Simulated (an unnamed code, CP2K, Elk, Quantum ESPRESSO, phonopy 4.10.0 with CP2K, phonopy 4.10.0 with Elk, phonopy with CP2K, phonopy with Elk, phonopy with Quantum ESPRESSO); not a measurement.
# ScSi3 (Pm-3m): frozen phonons in the unit cell, part 2 of 2

Wanted: relaxed cell and Γ modes of ScSi3 (Pm-3m), from more than one program.

Quantum ESPRESSO 7.5; DFT LDA, scalar-relativistic, plane waves, JTH PAW pseudopotentials (first level; the others are named where they enter).

So far, highest optical zone-centre mode (no LO-TO term) (cm⁻¹): step 5 (force constants by phonopy, Quantum ESPRESSO LDA (own cell)) 333.

The structure was built from a prototype and need not be the compound's stable phase.

## (7) From forces to phonons, CP2K LDA DZVP-MOLOPT-SR-GTH

Level of this step: DFT LDA, Gaussian and plane waves, DZVP-MOLOPT-SR-GTH basis, GTH pseudopotentials (phonopy 4.10.0 with CP2K).

Contents of phonons.py:

```python
import numpy as np
import phonopy

ph = phonopy.load('phonopy_disp.yaml', produce_fc=False, is_nac=False)
f = np.load('forces.npy')
ph.forces = f - f.mean(axis=1, keepdims=True)
ph.produce_force_constants()
ph.symmetrize_force_constants()
ph.run_qpoints([[0, 0, 0]])
print('THz', np.round(ph.qpoints.frequencies[0], 3))
ph.set_irreps([0, 0, 0], degeneracy_tolerance=0.05)
ph.show_irreps()
```

Run with:

```bash
> python phonons.py
```

The log of the run:

```text
THz [-1.927 -1.927 -1.927 -0.     0.     0.     7.581  7.581  7.581  9.971
  9.971  9.971]

-------------------------------
  Irreducible representations
-------------------------------
q-point: [0. 0. 0.]
Point group: m-3m
Point group at q-point: m-3m

Original rotation matrices:

     1         2         3         4         5         6
 --------  --------  --------  --------  --------  --------
  1  0  0  -1  0  0   0 -1  0   0  1  0  -1  0  0   1  0  0
  0  1  0   0 -1  0   1  0  0  -1  0  0   0 -1  0   0  1  0
  0  0  1   0  0 -1   0  0  1   0  0 -1   0  0  1   0  0 -1

     7         8         9        10        11        12
 --------  --------  --------  --------  --------  --------
  0  1  0   0 -1  0   1  0  0  -1  0  0   0 -1  0   0  1  0
 -1  0  0   1  0  0   0 -1  0   0  1  0  -1  0  0   1  0  0
  0  0  1   0  0 -1   0  0 -1   0  0  1   0  0 -1   0  0  1

    13        14        15        16        17        18
 --------  --------  --------  --------  --------  --------
 -1  0  0   1  0  0   0  1  0   0 -1  0   0  0  1   0  0 -1
  0  1  0   0 -1  0   1  0  0  -1  0  0   1  0  0  -1  0  0
  0  0 -1   0  0  1   0  0 -1   0  0  1   0  1  0   0 -1  0

    19        20        21        22        23        24
 --------  --------  --------  --------  --------  --------
  0  0  1   0  0 -1   0  0  1   0  0 -1   0  0  1   0  0 -1
  0 -1  0   0  1  0  -1  0  0   1  0  0   0  1  0   0 -1  0
  1  0  0  -1  0  0   0 -1  0   0  1  0  -1  0  0   1  0  0

    25        26        27        28        29        30
 --------  --------  --------  --------  --------  --------
  0  0 -1   0  0  1   0  0 -1   0  0  1   0  0 -1   0  0  1
  1  0  0  -1  0  0   0 -1  0   0  1  0  -1  0  0   1  0  0
  0 -1  0   0  1  0  -1  0  0   1  0  0   0  1  0   0 -1  0

    31        32        33        34        35        36
 --------  --------  --------  --------  --------  --------
  0  0 -1   0  0  1   0  1  0   0 -1  0   1  0  0  -1  0  0
[...]
37        38        39        40        41        42
 --------  --------  --------  --------  --------  --------
[...]
43        44        45        46        47        48
 --------  --------  --------  --------  --------  --------
[...]
Transformation matrix:

 1.000  0.000  0.000
 0.000  1.000  0.000
 0.000  0.000  1.000

Rotation matrices after transformation matrix:

     E         i        C4        S4       C4^2       sgh
 --------  --------  --------  --------  --------  --------
[...]
C4        S4       C4^2       sgh       C2        sgd
 --------  --------  --------  --------  --------  --------
[...]
C4^2       sgh       C2        sgd       C3        S6
 --------  --------  --------  --------  --------  --------
[...]
C2        sgd       C3        S6        C4        S4
 --------  --------  --------  --------  --------  --------
[...]
C3        S6        C2        sgd       C3        S6
 --------  --------  --------  --------  --------  --------
[...]
C4        S4        C3        S6        C4        S4
 --------  --------  --------  --------  --------  --------
[...]
0  1  0   0 -1  0   0  0  1   0  0 -1   0  0  1   0  0 -1
  1  0  0  -1  0  0   1  0  0  -1  0  0   0 -1  0   0  1  0

    C3        S6        C2        sgd       C3        S6
 --------  --------  --------  --------  --------  --------
  0 -1  0   0  1  0  -1  0  0   1  0  0   0 -1  0   0  1  0
  0  0  1   0  0 -1   0  0  1   0  0 -1   0  0 -1   0  0  1
 -1  0  0   1  0  0   0  1  0   0 -1  0   1  0  0  -1  0  0

    C2        sgd       C3        S6        C4        S4
 --------  --------  --------  --------  --------  --------
 -1  0  0   1  0  0   0  1  0   0 -1  0   1  0  0  -1  0  0
  0  0 -1   0  0  1   0  0 -1   0  0  1   0  0 -1   0  0  1
  0 -1  0   0  1  0  -1  0  0   1  0  0   0  1  0   0 -1  0

Character table:

  1 (  -1.927): T1u
    ( 3,   0.0) ( 3, 180.0) ( 1,   0.0) ( 1, 180.0) ( 1, 180.0) ( 1,   0.0)
    ( 1,   0.0) ( 1, 180.0) ( 1, 180.0) ( 1,   0.0) ( 1, 180.0) ( 1,   0.0)
    ( 1, 180.0) ( 1,   0.0) ( 1, 180.0) ( 1,   0.0) ( 0,   0.0) ( 0,   0.0)
    ( 1, 180.0) ( 1,   0.0) ( 0,   0.0) ( 0,   0.0) ( 1,   0.0) ( 1, 180.0)
    ( 0,   0.0) ( 0,   0.0) ( 1, 180.0) ( 1,   0.0) ( 0,   0.0) ( 0,   0.0)
    ( 1,   0.0) ( 1, 180.0) ( 0,   0.0) ( 0,   0.0) ( 1,   0.0) ( 1, 180.0)
    ( 0,   0.0) ( 0,   0.0) ( 1, 180.0) ( 1,   0.0) ( 0,   0.0) ( 0,   0.0)
    ( 1, 180.0) ( 1,   0.0) ( 0,   0.0) ( 0,   0.0) ( 1,   0.0) ( 1, 180.0)

  4 (  -0.000): T1u
    ( 3,   0.0) ( 3, 180.0) ( 1,   0.0) ( 1, 180.0) ( 1, 180.0) ( 1,   0.0)
    ( 1,   0.0) ( 1, 180.0) ( 1, 180.0) ( 1,   0.0) ( 1, 180.0) ( 1,   0.0)
    ( 1, 180.0) ( 1,   0.0) ( 1, 180.0) ( 1,   0.0) ( 0,   0.0) ( 0,   0.0)
    ( 1, 180.0) ( 1,   0.0) ( 0,   0.0) ( 0,   0.0) ( 1,   0.0) ( 1, 180.0)
    ( 0,   0.0) ( 0,   0.0) ( 1, 180.0) ( 1,   0.0) ( 0,   0.0) ( 0,   0.0)
    ( 1,   0.0) ( 1, 180.0) ( 0,   0.0) ( 0,   0.0) ( 1,   0.0) ( 1, 180.0)
    ( 0,   0.0) ( 0,   0.0) ( 1, 180.0) ( 1,   0.0) ( 0,   0.0) ( 0,   0.0)
    ( 1, 180.0) ( 1,   0.0) ( 0,   0.0) ( 0,   0.0) ( 1,   0.0) ( 1, 180.0)

  7 (   7.581): T2u
[...]
10 (   9.971): T1u
    ( 3,   0.0) ( 3, 180.0) ( 1,   0.0) ( 1, 180.0) ( 1, 180.0) ( 1,   0.0)
    ( 1,   0.0) ( 1, 180.0) ( 1, 180.0) ( 1,   0.0) ( 1, 180.0) ( 1,   0.0)
    ( 1, 180.0) ( 1,   0.0) ( 1, 180.0) ( 1,   0.0) ( 0,   0.0) ( 0,   0.0)
    ( 1, 180.0) ( 1,   0.0) ( 0,   0.0) ( 0,   0.0) ( 1,   0.0) ( 1, 180.0)
    ( 0,   0.0) ( 0,   0.0) ( 1, 180.0) ( 1,   0.0) ( 0,   0.0) ( 0,   0.0)
    ( 1,   0.0) ( 1, 180.0) ( 0,   0.0) ( 0,   0.0) ( 1,   0.0) ( 1, 180.0)
    ( 0,   0.0) ( 0,   0.0) ( 1, 180.0) ( 1,   0.0) ( 0,   0.0) ( 0,   0.0)
    ( 1, 180.0) ( 1,   0.0) ( 0,   0.0) ( 0,   0.0) ( 1,   0.0) ( 1, 180.0)
```

Numbers from this step:

```yaml
highest_optical_zone_centre_mode_no_lo_to_term: 332.6 cm⁻¹
lowest_optical_zone_centre_mode: -64.27 cm⁻¹
```

No LO-TO term; unit eigenvectors of the mass-weighted matrix. Modes at Γ, with each element's share of the kinetic energy (negative means imaginary):

| mode | frequency (cm⁻¹) | symmetry | Sc % | Si % |
| --- | --- | --- | --- | --- |
| 1 | -64.3 | T1u | 20 | 80 |
| 2 | -64.3 | T1u | 20 | 80 |
| 3 | -64.3 | T1u | 20 | 80 |
| 4 | 0.0 | T1u | 35 | 65 |
| 5 | 0.0 | T1u | 35 | 65 |
| 6 | 0.0 | T1u | 35 | 65 |
| 7 | 252.9 | T2u | 0 | 100 |
| 8 | 252.9 | T2u | 0 | 100 |
| 9 | 252.9 | T2u | 0 | 100 |
| 10 | 332.6 | T1u | 45 | 55 |
| 11 | 332.6 | T1u | 45 | 55 |
| 12 | 332.6 | T1u | 45 | 55 |

The highest optical mode goes from 333.5 cm⁻¹ in the first level to 332.6 cm⁻¹ in the same cell.

## (8) The two compared: Quantum ESPRESSO LDA JTH PAW 40 (own cell) and CP2K LDA DZVP-MOLOPT-SR-GTH 800

Both runs label their modes, so like is set beside like.

Worked out from the results:

| Quantity | Value |
| --- | --- |
| root-mean-square difference | 6.75 cm⁻¹ |
| largest difference | 11.47 cm⁻¹ |

Optical modes, paired by symmetry label. Frequencies side by side, by row:

| q (reciprocal lattice) | mode | Quantum ESPRESSO LDA JTH PAW 40 (own cell) (cm⁻¹) | CP2K LDA DZVP-MOLOPT-SR-GTH 800 (cm⁻¹) |
| --- | --- | --- | --- |
| 0 0 0 | 1 | -52.8 | -64.27 |
| 0 0 0 | 2 | -52.8 | -64.27 |
| 0 0 0 | 3 | -52.8 | -64.27 |
| 0 0 0 | 7 | 255 | 252.9 |
| 0 0 0 | 8 | 255 | 252.9 |
| 0 0 0 | 9 | 255 | 252.9 |
| 0 0 0 | 10 | 333.5 | 332.6 |
| 0 0 0 | 11 | 333.5 | 332.6 |
| 0 0 0 | 12 | 333.5 | 332.6 |

The largest difference on the solved modes is 11.5 cm⁻¹, 3.4 % of the first level's highest frequency, on a mode that goes from 53i to 64i cm⁻¹.

## (9) Displaced cells, Elk LDA

An all-electron basis needs no pseudopotential; its forces carry a basis error. Each shift is made both ways, which removes forces left at rest.

This step: DFT LDA, all-electron LAPW, scalar-relativistic valence (Elk 11.2.3 (patched)).

Contents of forces.py:

```python
import os
import numpy as np
from ase.io import read, write
from ase.calculators.elk import ELK, ElkProfile
from glob import glob

def calculator(label):
    return ELK(profile=ElkProfile(command='elk', sppath=os.path.abspath('species') + '/'), directory=label, tasks=[0], xctype=3, ngridk=np.array((12, 12, 12)),
               rgkmax=7.5, gmaxvr=14.0, lmaxo=8, lmaxapw=10, stype=3, swidth=0.00367, epspot=1e-8, epsengy=1e-6, maxscl=200, mixtype=3, nempty=6)

forces = []
for name in sorted(glob('POSCAR-*')):
    atoms = read(name, format='vasp')
    atoms.calc = calculator(name.replace('POSCAR', 'disp'))
    forces.append(atoms.get_forces())
    print(name, 'energy', round(atoms.get_potential_energy(), 6), 'eV  largest force', round(float(abs(forces[-1]).max()), 5), 'eV/A', flush=True)
np.save('forces.npy', np.array(forces))
```

Contents of POSCAR:

```
Sc Si
 1.0000000000000000
     3.8975874999999989    0.0000000000000000    0.0000000000000000
     0.0000000000000000    3.8975874999999989    0.0000000000000000
     0.0000000000000000    0.0000000000000000    3.8975874999999989
 Sc  Si 
   1   3
Direct
  0.0000000000000000  0.0000000000000000  0.0000000000000000
  0.0000000000000000  0.5000000000000000  0.5000000000000000
  0.5000000000000000  0.0000000000000000  0.5000000000000000
  0.5000000000000000  0.5000000000000000  0.0000000000000000
```

Contents of displace.py:

```python
import phonopy
from phonopy.interface.calculator import read_crystal_structure, write_supercells_with_displacements

cell, info = read_crystal_structure('POSCAR', interface_mode='vasp')
ph = phonopy.Phonopy(cell, supercell_matrix=[1, 1, 1], primitive_matrix='P')
ph.generate_displacements(distance=0.03, is_plusminus=True)
write_supercells_with_displacements('vasp', ph.supercell, ph.supercells_with_displacements)
ph.save('phonopy_disp.yaml')
print(len(ph.supercells_with_displacements), 'displaced supercells of', len(ph.supercell), 'atoms')
```

Run with:

```bash
> python displace.py
> OMP_NUM_THREADS=2 python forces.py
```

The log of the run:

```text
POSCAR-001 energy -44345.834016 eV  largest force 0.2508 eV/A
POSCAR-002 energy -44345.834037 eV  largest force 0.25043 eV/A
POSCAR-003 energy -44345.836271 eV  largest force 0.13983 eV/A
POSCAR-004 energy -44345.836226 eV  largest force 0.1399 eV/A
```

Numbers from this step:

| Quantity | Value |
| --- | --- |
| net force left over, by displaced cell | 0, 0, 0, 0 eV/Å |

The largest force components lie between 0.14 and 0.25 eV/Å.

## (10) From forces to phonons, Elk LDA

phonons.py is that of step 7.

Run with:

```bash
> python phonons.py
```

The log of the run:

```text
THz [-1.157 -1.157 -1.157 -0.     0.     0.     7.809  7.809  7.809 10.141
 10.141 10.141]

-------------------------------
  Irreducible representations
-------------------------------
q-point: [0. 0. 0.]
Point group: m-3m
Point group at q-point: m-3m

Original rotation matrices:

     1         2         3         4         5         6
 --------  --------  --------  --------  --------  --------
  1  0  0  -1  0  0   0 -1  0   0  1  0  -1  0  0   1  0  0
  0  1  0   0 -1  0   1  0  0  -1  0  0   0 -1  0   0  1  0
  0  0  1   0  0 -1   0  0  1   0  0 -1   0  0  1   0  0 -1

     7         8         9        10        11        12
 --------  --------  --------  --------  --------  --------
[...]
13        14        15        16        17        18
 --------  --------  --------  --------  --------  --------
[...]
37        38        39        40        41        42
[...]
43        44        45        46        47        48
[...]
Transformation matrix:

 1.000  0.000  0.000
 0.000  1.000  0.000
 0.000  0.000  1.000
[...]
C4^2       sgh       C2        sgd       C3        S6
[...]
C2        sgd       C3        S6        C4        S4
[...]
C3        S6        C2        sgd       C3        S6
[...]
C4        S4        C3        S6        C4        S4
[...]
C3        S6        C2        sgd       C3        S6
 --------  --------  --------  --------  --------  --------
[...]
C2        sgd       C3        S6        C4        S4
 --------  --------  --------  --------  --------  --------
[...]
0  0 -1   0  0  1   0  0 -1   0  0  1   0  0 -1   0  0  1
  0 -1  0   0  1  0  -1  0  0   1  0  0   0  1  0   0 -1  0

Character table:

  1 (  -1.157): T1u
    ( 3,   0.0) ( 3, 180.0) ( 1,   0.0) ( 1, 180.0) ( 1, 180.0) ( 1,   0.0)
    ( 1,   0.0) ( 1, 180.0) ( 1, 180.0) ( 1,   0.0) ( 1, 180.0) ( 1,   0.0)
    ( 1, 180.0) ( 1,   0.0) ( 1, 180.0) ( 1,   0.0) ( 0,   0.0) ( 0,   0.0)
[...]
4 (  -0.000): T1u
[...]
7 (   7.809): T2u
[...]
10 (  10.141): T1u
[...]
( 0,   0.0) ( 0,   0.0) ( 1, 180.0) ( 1,   0.0) ( 0,   0.0) ( 0,   0.0)
    ( 1, 180.0) ( 1,   0.0) ( 0,   0.0) ( 0,   0.0) ( 1,   0.0) ( 1, 180.0)
```

Worked out from the results:

- highest optical zone-centre mode (no LO-TO term): 338.3 cm⁻¹
- lowest optical zone-centre mode: -38.6 cm⁻¹

No LO-TO term; unit eigenvectors of the mass-weighted matrix. Modes at Γ, with each element's share of the kinetic energy (negative means imaginary):

| mode | frequency (cm⁻¹) | symmetry | Sc % | Si % |
| --- | --- | --- | --- | --- |
| 1 | -38.6 | T1u | 21 | 79 |
| 2 | -38.6 | T1u | 21 | 79 |
| 3 | -38.6 | T1u | 21 | 79 |
| 4 | 0.0 | T1u | 35 | 65 |
| 5 | 0.0 | T1u | 35 | 65 |
| 6 | 0.0 | T1u | 35 | 65 |
| 7 | 260.5 | T2u | 0 | 100 |
| 8 | 260.5 | T2u | 0 | 100 |
| 9 | 260.5 | T2u | 0 | 100 |
| 10 | 338.3 | T1u | 44 | 56 |
| 11 | 338.3 | T1u | 44 | 56 |
| 12 | 338.3 | T1u | 44 | 56 |

Displacements in mode 3 (-38.6 cm⁻¹), the largest set to 1:
```
Sc1 -0.14 -0.42 -0.13
Si2  0.34 -0.17 -0.05
Si3 -0.06  1.00 -0.05
Si4 -0.06 -0.17  0.31
```

Displacements in mode 9 (260.5 cm⁻¹), the largest set to 1:
```
Sc1  0.00  0.00  0.00
Si2  0.00  0.74 -1.00
Si3 -0.24  0.00  1.00
Si4  0.24 -0.74  0.00
```

The highest optical mode goes from 333 cm⁻¹ in the first level to 338 cm⁻¹ in the same cell.

## (11) The two compared: Quantum ESPRESSO LDA JTH PAW 40 (own cell) and Elk LDA

Numbers from this step:

```yaml
root_mean_square_difference: 9.22 cm⁻¹
largest_difference: 14.2 cm⁻¹
```

Optical modes, paired by symmetry label. Frequencies side by side, by row:

| q (reciprocal lattice) | mode | Quantum ESPRESSO LDA JTH PAW 40 (own cell) (cm⁻¹) | Elk LDA (cm⁻¹) |
| --- | --- | --- | --- |
| 0 0 0 | 1 | -52.8 | -38.6 |
| 0 0 0 | 2 | -52.8 | -38.6 |
| 0 0 0 | 3 | -52.8 | -38.6 |
| 0 0 0 | 7 | 255 | 260.5 |
| 0 0 0 | 8 | 255 | 260.5 |
| 0 0 0 | 9 | 255 | 260.5 |
| 0 0 0 | 10 | 333.5 | 338.3 |
| 0 0 0 | 11 | 333.5 | 338.3 |
| 0 0 0 | 12 | 333.5 | 338.3 |

The largest difference on the solved modes is 14.2 cm⁻¹, 4.3 % of the first level's highest frequency, on a mode that goes from 53i to 39i cm⁻¹.

## (12) All levels side by side

Results are set side by side.

Optical modes at the zone centre, no LO-TO term. Levels:

| level | volume (Å³/atom) | highest (cm⁻¹) | median (cm⁻¹) | lowest optical (cm⁻¹) | imaginary modes |
| --- | --- | --- | --- | --- | --- |
| Quantum ESPRESSO LDA JTH PAW 40 (own cell) | 14.8 | 333.5 | 255 | -52.8 | 3 |
| CP2K LDA DZVP-MOLOPT-SR-GTH 800 | 14.8 | 332.6 | 252.9 | -64.3 | 3 |
| Elk LDA | 14.8 | 338.3 | 260.5 | -38.6 | 3 |

The highest mode spans 332.6 to 338.3 cm⁻¹ over the rows.

## (13) Results

| Item | Value |
| --- | --- |
| space group after relaxation | Pm-3m |
| highest and lowest optical mode, Quantum ESPRESSO LDA JTH PAW 40 (own cell) | 334 and -53 cm⁻¹ |
| highest and lowest optical mode, CP2K LDA DZVP-MOLOPT-SR-GTH 800 | 333 and -64 cm⁻¹ |
| highest and lowest optical mode, Elk LDA | 338 and -39 cm⁻¹ |
| highest optical zone-centre mode (no LO-TO term) (first level) | 333.5 cm⁻¹ |

With Quantum ESPRESSO LDA the optical modes of ScSi3 at the zone centre run from 53i to 333 cm⁻¹, so the structure is a saddle point at this level. In the first level's cell, CP2K LDA DZVP-MOLOPT-SR-GTH 800 misses Quantum ESPRESSO LDA JTH PAW 40 by 2.0 %, and Elk LDA, the farthest, misses it by 2.8 % of its highest frequency (root mean square). CP2K LDA DZVP-MOLOPT-SR-GTH 800 and Elk LDA stand 4.7 % apart by the same measure. Elk is the one all-electron program here; Quantum ESPRESSO LDA JTH PAW 40 (own cell) comes nearest to it, within 2.8 %. Imaginary modes count as negative numbers here; near zero a small change of the force constants moves a frequency far, so these shares overstate differences in soft modes and another measure could rank the levels otherwise. The levels ran on unlike k meshes (10×10×10 and 12×12×12), which enters the differences in a metal. Every level has imaginary modes at the zone centre, so this structure is a saddle point. These are harmonic frequencies at zero temperature: anharmonic shifts and linewidths and thermal expansion are left out. In a metal the frequencies hang on the k mesh and the smearing, most of all near Kohn anomalies. The runs are without spin polarisation, although the cell has an odd electron count or an open d or f shell, so a magnetic state was not tested. The unnamed code's run uses PAW files made for PBE under another functional. The structure is a hypothetical one, built on a prototype. The electrons are smeared by 0.0999611 and 0.1 eV in the forces, which acts like an electron temperature; in a metal or semimetal, modes can move by several per cent with it and with the k mesh.

[Host names and launcher messages were left out of these logs when they were recorded.]

[Logs are printed without paths, hosts, clocks, repeated set-up lines and the standing remarks that a program may print on its own settings, such as how far it seeks lower states.]

[Hosts, paths, dates, database ids (printed as entryN), source tags and the programs' standing remarks are cut or masked in the printed files.]
